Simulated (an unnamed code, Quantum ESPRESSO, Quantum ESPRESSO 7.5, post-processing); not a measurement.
**Rh(100), 5 layers, one monolayer of N on hollow sites: vacuum level and surface dipole**

Aim: the work function of each face of Rh(100), 5 layers, one monolayer of N on hollow sites, and how it moves with functional, pseudopotentials and boundary condition.

Program: Quantum ESPRESSO 7.5. Level of theory: plane-wave DFT, PBE, GBRV ultrasoft pseudopotentials (geometry and cross-check by the unnamed code with PAW datasets; geometry under PBE). Results are calculated unless marked as measured.

## Step 1: Starting point

The cell holds 6 atoms: 5 Rh and 1 N. Its edges and angles: a = 2.687 Å, b = 2.687 Å, c = 26.600 Å, α = 90.0°, β = 90.0°, γ = 90.0°. It derives from Rh. Vacuum lies along c.

## Step 2: Geometry from the unnamed code

The geometry comes first, from a plane-wave PAW code, so that the later runs on this slab share one structure.

Input file input.yaml:

```yaml
crystal:
  lattice:
    - [2.6870057685, 0.0, 0.0]
    - [0.0, 2.6870057685, 0.0]
    - [0.0, 0.0, 26.6]
  atoms:
    - { symbol: Rh, position: [0.0, 0.0, 0.3120300752] }
    - { symbol: Rh, position: [0.5, 0.5, 0.3834586466] }
    - { symbol: Rh, position: [0.0, 0.0, 0.454887218] }
    - { symbol: Rh, position: [0.5, 0.5, 0.5263157895] }
    - { symbol: Rh, position: [0.0, 0.0, 0.5977443609] }
    - { symbol: "N", position: [0.5, 0.5, 0.6339382128] }
kpoints:
  mp_grid: { grid: [10, 10, 1] }
hamiltonian:
  xc: pbe
scf:
  occupations: { method: fermi_dirac, width: 0.1 }
  convergence: { dr2_threshold: 1.0e-08 }
efield:
  axis: 3
  dipole_correction: true
  ramp_position: 0.97
  ramp_width: 0.04
relax:
  f_tol: 0.01
  constraints: [{ sites: [0, 1, 2] }]
output:
  write_potential: true
  write_density: true
  volumetric_format: npy
```

Run with:

```console
$ dft run input.yaml --threads 4 --pin off --max-ram 8192MiB --backend cpu --events-out ev --progress --plain --runs-dir out
```

Then come: self-consistent run; ground state: open boundaries by the effective screening medium; ground state: PBE, SSSP efficiency; self-consistent run: PBEsol, GBRV ultrasoft; SCF with pw.x: RPBE, GBRV ultrasoft; self-consistent run: no dipole correction; electrostatic potential; all levels side by side; SCF with pw.x, with smearing = fd, degauss = 0.03 and conv_thr = 0.0001. Settings of the main run: cutoff 40 Ry, smearing, Marzari-Vanderbilt smearing, smearing width 0.02 Ry, assume isolated esm, esm bc bc1, SCF threshold 1.00e-7 Ry, gbrv-pbe-1.5 potentials, 10×10×1 k-mesh.

**Question.** What will these runs give for the covered face by ESM?

At the first level (PBE, GBRV ultrasoft) the work function comes to 6.19 eV on the upper face and 5.08 eV on the lower. Over the levels tried, the uncorrected run apart, the upper face spans 6.06 eV (QE RPBE GBRV ultrasoft, ESM bc1) to 6.25 eV (QE PBEsol GBRV ultrasoft, ESM bc1). Without a correction the vacuum potential slopes by 70 meV/Å, so no single vacuum level can be read.

| Property | Result |
| --- | --- |
| covered face by ESM | 6.19 eV |
| covered face by the unnamed code | 6.16 eV |

The unnamed code ran with Fermi-Dirac smearing of 0.1 eV against cold smearing of 0.02 Ry, which alone can move a level by some tens of meV. With 10×10 points and so few layers the values hold to some 0.05 to 0.1 eV. The slab is cut at a tabulated measured bulk lattice constant, given to two decimals. A full 1×1 monolayer may not be the stable structure at this coverage.

Wall times in the study that this comes from, which may hold more runs than are used here (Rh5N, 6 atoms), on shared hosts:

| program | run | level | k-mesh | cutoff | hardware | runs | wall time |
| --- | --- | --- | --- | --- | --- | --- | --- |
| unnamed code | relaxation of atoms | PBE | 10×10×1 | 420 eV | 4 threads of Arm Neoverse V1 | 1 | 27 s |

Each time is that of one step.

[Logs are printed without paths, hosts, clocks, repeated set-up lines and the standing remarks that a program may print on its own settings, such as how far it seeks lower states.]

[Hosts, paths, dates, database ids (printed as entryN), source tags and the programs' standing remarks are cut or masked in the printed files.]

[Maps of the electrostatic potential energy from the unnamed code leave out the sawtooth potential of an applied field or a dipole correction, so their vacuum need not be flat; planar profiles and work functions include it.]
